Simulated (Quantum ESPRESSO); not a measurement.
# 2H-MoSe2, 1 layer, rectangular cell, stepped through strain along the first axis, part 4 of 7

Aim: how the results for 2H-MoSe2, 1 layer, rectangular cell change with strain along the first axis.

Quantum ESPRESSO 7.5; plane-wave DFT, PBE, GBRV ultrasoft pseudopotentials.

So far. Step 2 (Variable-cell relaxation of the reference):  The last row is no step: it is a fresh SCF in the final cell with a new plane-wave basis, +0 meV from the row before. Step 3 (Relaxing the ions, -4 %): The relaxation lowers the energy by 4 meV an atom.

**6. Band structure, -4 %**

Bands along a path place the edges.

File m0.bands.in:

```
&control
  prefix = 'm0.bands'
  outdir = './out'
  pseudo_dir = './pseudo'
  calculation = 'bands'
/
&system
  ibrav = 0
  nat = 6
  ntyp = 2
  ecutwfc = 40
  ecutrho = 200
  occupations = 'smearing'
  smearing = 'fd'
  degauss = 0.002
  nbnd = 32
/
&electrons
  conv_thr = 1e-07
  mixing_beta = 0.4
  electron_maxstep = 120
  mixing_mode = 'plain'
/
ATOMIC_SPECIES
  Se  78.9710  se_pbe_v1.uspp.F.UPF
  Mo  95.9500  mo_pbe_v1.uspp.F.UPF
CELL_PARAMETERS angstrom
  3.18558740832000 0.00000000000000 0.00000000000000
  0.00000000000000 5.74748835500000 0.00000000000000
  0.00000000000000 0.00000000000000 18.53106367400000
ATOMIC_POSITIONS crystal
  Se  0.999999999900 0.332468824300 0.408667657000
  Se  0.500000000000 0.832468822900 0.408667647600
  Mo  0.000000000000 0.001728978800 0.500000000000
  Mo  0.500000000000 0.501729060500 0.500000000000
  Se  0.999999999900 0.332468824300 0.591332343000
  Se  0.500000000000 0.832468822900 0.591332352400
K_POINTS crystal_b
5
  0.0000000000 0.0000000000 0.0000000000 12
  0.5000000000 0.0000000000 0.0000000000 12
  0.5000000000 0.5000000000 0.0000000000 12
  0.0000000000 0.5000000000 0.0000000000 12
  0.0000000000 0.0000000000 0.0000000000 1
```

Launch:

```bash
$ cp -r out/m0.scf.save out/m0.bands.save
$ cp out/m0.scf.xml out/m0.bands.xml
$ OMP_NUM_THREADS=1 mpirun -n 4 pw.x -nk 4 -in m0.bands.in > m0.bands.out
```

What it wrote:

```text
[banner, memory and clock lines left out]
Program PWSCF v.7.5 starts

          URL

     Atomic positions and unit cell read from directory:
     ./out/m0.bands.save/

     Found identity + ( -0.5000  0.5000 -0.0000) symmetry
     This is a supercell, fractional translations are disabled
     Message from routine setup:
     using ibrav=0 with symmetry is DISCOURAGED, use correct ibrav instead

     G-vector sticks info

     bravais-lattice index     =            0
     lattice parameter (alat)  =       6.0199  a.u.
     unit-cell volume          =    2289.6261 (a.u.)^3
     number of atoms/cell      =            6
     number of atomic types    =            2
     number of electrons       =        52.00
     number of Kohn-Sham states=           32
     kinetic-energy cutoff     =      40.0000  Ry
     charge density cutoff     =     200.0000  Ry
     Exchange-correlation= SLA  PW   PBE  PBE
                           (   1   4   3   4   0   0   0)

     celldm(1)=   6.019888  celldm(2)=   0.000000  celldm(3)=   0.000000
     celldm(4)=   0.000000  celldm(5)=   0.000000  celldm(6)=   0.000000

     crystal axes: (cart. coord. in units of alat)
               a(1) = (   1.000000   0.000000   0.000000 )
               a(2) = (   0.000000   1.804216   0.000000 )
               a(3) = (   0.000000   0.000000   5.817157 )

     reciprocal axes: (cart. coord. in units 2 pi/alat)
               b(1) = (  1.000000  0.000000  0.000000 )
               b(2) = (  0.000000  0.554257  0.000000 )
               b(3) = (  0.000000  0.000000  0.171905 )

     PseudoPot. # 1 for Se read from file:
     ./pseudo/se_pbe_v1.uspp.F.UPF
     Pseudo is Ultrasoft + core correction, Zval =  6.0
     Generated by new atomic code, or converted to UPF format
     Using radial grid of  877 points,  6 beta functions with:
                l(1) =   0
                l(2) =   0
                l(3) =   1
                l(4) =   1
                l(5) =   2
                l(6) =   2
     Q(r) pseudized with  8 coefficients,  rinner =    1.300   1.300   1.300
                                                       1.300   1.300

     PseudoPot. # 2 for Mo read from file:
     ./pseudo/mo_pbe_v1.uspp.F.UPF
     Pseudo is Ultrasoft + core correction, Zval = 14.0
     Generated by new atomic code, or converted to UPF format
     Using radial grid of  889 points,  6 beta functions with:
                l(1) =   0
                l(2) =   0
                l(3) =   1
                l(4) =   1
                l(5) =   2
                l(6) =   2
     Q(r) pseudized with  6 coefficients,  rinner =    1.000   1.000   1.000
                                                       1.000   1.000

     atomic species   valence    mass     pseudopotential
     Se                6.00    78.97100     Se( 1.00)
     Mo               14.00    95.95000     Mo( 1.00)

      4 Sym. Ops. (no inversion) found

   Cartesian axes

     site n.     atom                  positions (alat units)
         1        Se     tau(   1) = (   1.0000000   0.5998456   2.3772841  )
         2        Se     tau(   2) = (   0.5000000   1.5019537   2.3772841  )
         3        Mo     tau(   3) = (   0.0000000   0.0031195   2.9085787  )
         4        Mo     tau(   4) = (   0.5000000   0.9052277   2.9085787  )
         5        Se     tau(   5) = (   1.0000000   0.5998456   3.4398734  )
         6        Se     tau(   6) = (   0.5000000   1.5019537   3.4398734  )

     number of k points=    49  Fermi-Dirac smearing, width (Ry)=  0.0020
                       cart. coord. in units 2pi/alat
        k(    1) = (   0.0000000   0.0000000   0.0000000), wk =   0.0408163
        k(    2) = (   0.0416667   0.0000000   0.0000000), wk =   0.0408163
        k(    3) = (   0.0833333   0.0000000   0.0000000), wk =   0.0408163
        k(    4) = (   0.1250000   0.0000000   0.0000000), wk =   0.0408163
        k(    5) = (   0.1666667   0.0000000   0.0000000), wk =   0.0408163
        k(    6) = (   0.2083333   0.0000000   0.0000000), wk =   0.0408163
        k(    7) = (   0.2500000   0.0000000   0.0000000), wk =   0.0408163
        k(    8) = (   0.2916667   0.0000000   0.0000000), wk =   0.0408163
        k(    9) = (   0.3333333   0.0000000   0.0000000), wk =   0.0408163
        k(   10) = (   0.3750000   0.0000000   0.0000000), wk =   0.0408163
        k(   11) = (   0.4166667   0.0000000   0.0000000), wk =   0.0408163
        k(   12) = (   0.4583333   0.0000000   0.0000000), wk =   0.0408163
        k(   13) = (   0.5000000   0.0000000   0.0000000), wk =   0.0408163
        k(   14) = (   0.5000000   0.0230941   0.0000000), wk =   0.0408163
        k(   15) = (   0.5000000   0.0461881   0.0000000), wk =   0.0408163
        k(   16) = (   0.5000000   0.0692822   0.0000000), wk =   0.0408163
        k(   17) = (   0.5000000   0.0923762   0.0000000), wk =   0.0408163
        k(   18) = (   0.5000000   0.1154703   0.0000000), wk =   0.0408163
        k(   19) = (   0.5000000   0.1385643   0.0000000), wk =   0.0408163
        k(   20) = (   0.5000000   0.1616584   0.0000000), wk =   0.0408163
        k(   21) = (   0.5000000   0.1847524   0.0000000), wk =   0.0408163
        k(   22) = (   0.5000000   0.2078465   0.0000000), wk =   0.0408163
        k(   23) = (   0.5000000   0.2309405   0.0000000), wk =   0.0408163
        k(   24) = (   0.5000000   0.2540346   0.0000000), wk =   0.0408163
        k(   25) = (   0.5000000   0.2771287   0.0000000), wk =   0.0408163
        k(   26) = (   0.4583333   0.2771287   0.0000000), wk =   0.0408163
        k(   27) = (   0.4166667   0.2771287   0.0000000), wk =   0.0408163
        k(   28) = (   0.3750000   0.2771287   0.0000000), wk =   0.0408163
        k(   29) = (   0.3333333   0.2771287   0.0000000), wk =   0.0408163
        k(   30) = (   0.2916667   0.2771287   0.0000000), wk =   0.0408163
        k(   31) = (   0.2500000   0.2771287   0.0000000), wk =   0.0408163
        k(   32) = (   0.2083333   0.2771287   0.0000000), wk =   0.0408163
        k(   33) = (   0.1666667   0.2771287   0.0000000), wk =   0.0408163
        k(   34) = (   0.1250000   0.2771287   0.0000000), wk =   0.0408163
        k(   35) = (   0.0833333   0.2771287   0.0000000), wk =   0.0408163
        k(   36) = (   0.0416667   0.2771287   0.0000000), wk =   0.0408163
        k(   37) = (   0.0000000   0.2771287   0.0000000), wk =   0.0408163
        k(   38) = (   0.0000000   0.2540346   0.0000000), wk =   0.0408163
        k(   39) = (   0.0000000   0.2309405   0.0000000), wk =   0.0408163
        k(   40) = (   0.0000000   0.2078465   0.0000000), wk =   0.0408163
        k(   41) = (   0.0000000   0.1847524   0.0000000), wk =   0.0408163
[...]
-0.2014  -0.2014   2.3136   2.3137   2.6188   2.6189   3.7753   3.7754

          k = 0.3750 0.2771 0.0000 (  9856 PWs)   bands (ev):

   -60.4958 -60.4958 -34.7287 -34.7287 -34.6432 -34.6432 -34.5588 -34.5588
   -12.3041 -12.3041 -12.0892 -12.0892  -5.1338  -5.1338  -4.3892  -4.3892
    -3.5263  -3.5263  -2.5462  -2.5462  -1.6224  -1.6224  -1.0480  -1.0480
    -0.1962  -0.1962   2.2901   2.2902   2.4880   2.4881   3.6523   3.6523

          k = 0.3333 0.2771 0.0000 (  9836 PWs)   bands (ev):

   -60.4977 -60.4977 -34.7094 -34.7094 -34.6471 -34.6471 -34.5559 -34.5559
   -12.4475 -12.4475 -12.1715 -12.1715  -4.8938  -4.8938  -4.1690  -4.1690
    -3.4958  -3.4958  -2.5821  -2.5821  -1.4955  -1.4955  -1.2868  -1.2868
    -0.2239  -0.2239   2.1774   2.1775   2.4422   2.4422   3.4394   3.4395

          k = 0.2917 0.2771 0.0000 (  9818 PWs)   bands (ev):

   -60.4999 -60.4999 -34.6892 -34.6892 -34.6516 -34.6516 -34.5502 -34.5501
   -12.6043 -12.6043 -12.2634 -12.2634  -4.6552  -4.6551  -3.9067  -3.9067
    -3.4694  -3.4694  -2.6477  -2.6477  -1.4756  -1.4756  -1.3131  -1.3131
    -0.2634  -0.2633   2.0257   2.0258   2.4531   2.4531   3.1993   3.1994

          k = 0.2500 0.2771 0.0000 (  9788 PWs)   bands (ev):

   -60.5022 -60.5022 -34.6712 -34.6712 -34.6564 -34.6564 -34.5402 -34.5401
   -12.7624 -12.7624 -12.3577 -12.3577  -4.4621  -4.4621  -3.6196  -3.6196
    -3.4545  -3.4545  -2.7202  -2.7202  -1.5730  -1.5729  -1.1050  -1.1050
    -0.3011  -0.3011   1.9020   1.9021   2.4730   2.4730   2.9767   2.9767

          k = 0.2083 0.2771 0.0000 (  9806 PWs)   bands (ev):

   -60.5046 -60.5046 -34.6612 -34.6612 -34.6577 -34.6577 -34.5255 -34.5254
   -12.9115 -12.9115 -12.4482 -12.4482  -4.3495  -4.3495  -3.4532  -3.4531
    -3.3459  -3.3459  -2.7554  -2.7554  -1.5540  -1.5540  -0.9138  -0.9138
    -0.3349  -0.3349   1.8330   1.8330   2.4953   2.4953   2.8056   2.8057

          k = 0.1667 0.2771 0.0000 (  9780 PWs)   bands (ev):

   -60.5068 -60.5068 -34.6657 -34.6657 -34.6492 -34.6492 -34.5076 -34.5075
   -13.0435 -13.0435 -12.5292 -12.5292  -4.3229  -4.3229  -3.4596  -3.4596
    -3.1877  -3.1877  -2.6489  -2.6489  -1.4316  -1.4316  -0.7876  -0.7876
    -0.3715  -0.3715   1.8265   1.8266   2.5284   2.5284   2.7148   2.7148

          k = 0.1250 0.2771 0.0000 (  9762 PWs)   bands (ev):

   -60.5087 -60.5086 -34.6696 -34.6696 -34.6446 -34.6445 -34.4894 -34.4894
   -13.1522 -13.1522 -12.5965 -12.5965  -4.3553  -4.3552  -3.4672  -3.4672
    -3.1769  -3.1769  -2.3710  -2.3710  -1.2494  -1.2494  -0.7662  -0.7662
    -0.4212  -0.4212   1.8676   1.8676   2.5883   2.5884   2.7151   2.7151

          k = 0.0833 0.2771 0.0000 (  9732 PWs)   bands (ev):

   -60.5101 -60.5101 -34.6725 -34.6725 -34.6422 -34.6422 -34.4742 -34.4741
   -13.2330 -13.2330 -12.6469 -12.6469  -4.4081  -4.4081  -3.4734  -3.4734
    -3.2078  -3.2078  -2.0334  -2.0333  -1.0527  -1.0527  -0.8623  -0.8623
    -0.4920  -0.4920   1.9206   1.9207   2.6834   2.6834   2.7824   2.7824

          k = 0.0417 0.2771 0.0000 (  9726 PWs)   bands (ev):

   -60.5110 -60.5110 -34.6744 -34.6743 -34.6412 -34.6412 -34.4641 -34.4641
   -13.2827 -13.2826 -12.6780 -12.6779  -4.4512  -4.4512  -3.4777  -3.4776
    -3.2343  -3.2343  -1.6965  -1.6965  -1.0557  -1.0557  -0.8707  -0.8707
    -0.5884  -0.5884   1.9562   1.9562   2.7844   2.7845   2.8606   2.8607

          k = 0.0000 0.2771 0.0000 (  9682 PWs)   bands (ev):

   -60.5113 -60.5113 -34.6750 -34.6750 -34.6409 -34.6409 -34.4606 -34.4605
   -13.2994 -13.2994 -12.6885 -12.6884  -4.4673  -4.4673  -3.4792  -3.4792
    -3.2441  -3.2441  -1.4633  -1.4633  -1.2423  -1.2422  -0.7296  -0.7296
    -0.6995  -0.6995   1.9676   1.9677   2.8294   2.8295   2.8942   2.8942

          k = 0.0000 0.2540 0.0000 (  9728 PWs)   bands (ev):

   -60.5129 -60.5097 -34.6787 -34.6713 -34.6587 -34.6232 -34.4643 -34.4569
   -13.4119 -13.1828 -12.7487 -12.6265  -4.5335  -4.4427  -3.6101  -3.4161
    -3.3136  -3.0741  -1.5573  -1.3654  -1.3440  -1.1385  -0.8344  -0.7755
    -0.6235  -0.6146   1.9735   1.9872   2.7455   2.8046   2.9195   2.9995

          k = 0.0000 0.2309 0.0000 (  9726 PWs)   bands (ev):

   -60.5145 -60.5081 -34.6824 -34.6760 -34.6676 -34.6056 -34.4679 -34.4533
   -13.5190 -13.0638 -12.8063 -12.5637  -4.6212  -4.4808  -3.6861  -3.5877
    -3.1324  -2.9082  -1.6462  -1.4400  -1.2649  -1.0377  -0.9361  -0.8356
    -0.5282  -0.5180   2.0091   2.0276   2.6689   2.7360   3.0140   3.1151

          k = 0.0000 0.2078 0.0000 (  9738 PWs)   bands (ev):

   -60.5160 -60.5066 -34.6928 -34.6859 -34.6641 -34.5887 -34.4714 -34.4498
   -13.6192 -12.9443 -12.8606 -12.5013  -4.7179  -4.5828  -3.7560  -3.7065
    -2.9473  -2.7476  -1.7291  -1.5280  -1.1634  -1.0329  -0.9457  -0.8746
    -0.4472  -0.4154   2.0772   2.0845   2.6010   2.6936   3.1109   3.2361

          k = 0.0000 0.1848 0.0000 (  9738 PWs)   bands (ev):

   -60.5175 -60.5052 -34.7086 -34.6892 -34.6607 -34.5725 -34.4747 -34.4464
   -13.7116 -12.9108 -12.8265 -12.4404  -4.8156  -4.7254  -3.9180  -3.6939
    -2.7657  -2.5933  -1.8052  -1.6065  -1.1233  -1.0626  -0.8897  -0.8686
    -0.3769  -0.3178   2.1538   2.1788   2.5423   2.6815   3.2082   3.3577

          k = 0.0000 0.1617 0.0000 (  9744 PWs)   bands (ev):

   -60.5188 -60.5038 -34.7232 -34.6923 -34.6576 -34.5576 -34.4777 -34.4434
   -13.7951 -12.9563 -12.7127 -12.3822  -4.9094  -4.8838  -4.0704  -3.6705
    -2.5929  -2.4462  -1.8738  -1.6751  -1.2060  -0.9647  -0.8810  -0.8119
    -0.3203  -0.2272   2.2319   2.3116   2.4933   2.7015   3.3034   3.4756

          k = 0.0000 0.1386 0.0000 (  9722 PWs)   bands (ev):

   -60.5200 -60.5026 -34.7364 -34.6951 -34.6548 -34.5440 -34.4805 -34.4406
   -13.8690 -12.9967 -12.6056 -12.3282  -5.0418  -4.9958  -4.2100  -3.6485
    -2.4331  -2.3070  -1.9342  -1.7336  -1.2798  -0.8719  -0.8513  -0.7784
    -0.2778  -0.1455   2.3152   2.4538   2.4701   2.7522   3.3939   3.5857

          k = 0.0000 0.1155 0.0000 (  9742 PWs)   bands (ev):

   -60.5211 -60.5015 -34.7479 -34.6976 -34.6523 -34.5320 -34.4829 -34.4381
   -13.9327 -13.0315 -12.5080 -12.2795  -5.1893  -5.0723  -4.3339  -3.6322
    -2.2899  -2.1772  -1.9862  -1.7822  -1.3439  -0.8063  -0.7867  -0.7682
    -0.2479  -0.0743   2.4000   2.4235   2.6458   2.8279   3.4770   3.6228

          k = 0.0000 0.0924 0.0000 (  9744 PWs)   bands (ev):

   -60.5220 -60.5006 -34.7576 -34.6996 -34.6502 -34.5220 -34.4850 -34.4361
   -13.9855 -13.0605 -12.4229 -12.2376  -5.3191  -5.1370  -4.4393  -3.6223
    -2.1670  -2.0589  -2.0291  -1.8213  -1.3974  -0.7780  -0.7535  -0.7119
    -0.2282  -0.0148   2.4013   2.4821   2.8273   2.9189   3.5499   3.5568

          k = 0.0000 0.0693 0.0000 (  9746 PWs)   bands (ev):

   -60.5227 -60.4999 -34.7653 -34.7013 -34.6486 -34.5139 -34.4866 -34.4344
   -14.0271 -13.0832 -12.3530 -12.2035  -5.4258  -5.1886  -4.5239  -3.6173
    -2.0674  -2.0628  -1.9558  -1.8512  -1.4396  -0.8015  -0.7012  -0.6501
    -0.2161   0.0320   2.3860   2.5563   3.0005   3.0122   3.5015   3.6100

          k = 0.0000 0.0462 0.0000 (  9734 PWs)   bands (ev):

   -60.5232 -60.4994 -34.7709 -34.7025 -34.6473 -34.5081 -34.4878 -34.4332
   -14.0570 -13.0997 -12.3009 -12.1784  -5.5051  -5.2261  -4.5857  -3.6154
    -2.0871  -1.9939  -1.8734  -1.8722  -1.4701  -0.8299  -0.6571  -0.6039
    -0.2091   0.0656   2.3763   2.6166   3.0934   3.1481   3.4596   3.6548

          k = 0.0000 0.0231 0.0000 (  9747 PWs)   bands (ev):

   -60.5235 -60.4991 -34.7743 -34.7032 -34.6466 -34.5045 -34.4885 -34.4325
   -14.0750 -13.1096 -12.2688 -12.1630  -5.5540  -5.2488  -4.6234  -3.6150
    -2.1017  -1.9489  -1.8848  -1.8191  -1.4885  -0.8531  -0.6277  -0.5752
    -0.2057   0.0859   2.3711   2.6563   3.1489   3.2497   3.4334   3.6826

          k = 0.0000 0.0000 0.0000 (  9771 PWs)   bands (ev):

   -60.5236 -60.4990 -34.7755 -34.7035 -34.6464 -34.5034 -34.4887 -34.4323
   -14.0810 -13.1129 -12.2579 -12.1578  -5.5705  -5.2564  -4.6361  -3.6150
    -2.1066  -1.9338  -1.8889  -1.8000  -1.4947  -0.8621  -0.6175  -0.5655
    -0.2047   0.0926   2.3694   2.6703   3.1686   3.2863   3.4245   3.6919

     XML data file, pseudopotentials, collected wavefunctions

                                        0.00s GPU  (     761 calls)
```

Wall time 2 min (4 MPI ranks of Arm Neoverse V1, shared host); peak memory 0.49 GiB.

Read from the output:

```
valence top, on the run's zero       : 0.3073 eV
conduction bottom, on the run's zero : 1.794 eV
gap by band count                    : 1.487 eV
```

Band numbers count within the set of bands kept for display. Electronic bands along the path, in eV, zero at the highest filled level of the SCF mesh; v1 is the highest filled band, c1 the lowest empty one:

```
  point     v4     v3     v2     v1    c1    c2    c3    c4
      Γ  -0.91  -0.86  -0.50  -0.20  2.08  2.38  2.88  2.99
halfway  -1.58  -0.87  -0.71  -0.09  1.75  1.76  2.12  2.39
      X  -1.71  -1.71  -0.50  -0.50  1.87  1.87  2.56  2.56
halfway  -1.82  -1.82  -0.42  -0.42  1.95  1.95  2.67  2.67
      S  -0.71  -0.71  -0.65  -0.65  2.02  2.02  2.49  2.49
halfway  -1.40  -1.40  -0.59  -0.59  1.61  1.61  2.18  2.18
      Y  -1.02  -1.02  -0.99  -0.99  1.67  1.67  2.54  2.54
halfway  -1.14  -1.07  -0.57  -0.44  2.02  2.16  2.18  2.46
      Γ  -0.91  -0.86  -0.50  -0.20  2.08  2.38  2.88  2.99
```

Along this path the valence top lies between Γ and X and the conduction bottom between Γ and X.

(Part 4 of 7 ends here.)

[Logs are printed without paths, hosts, clocks, repeated set-up lines and the standing remarks that a program may print on its own settings, such as how far it seeks lower states.]

[Hosts, paths, dates, database ids (printed as entryN), source tags and the programs' standing remarks are cut or masked in the printed files.]

[Maps of the electrostatic potential energy from the unnamed code leave out the sawtooth potential of an applied field or a dipole correction, so their vacuum need not be flat; planar profiles and work functions include it.]
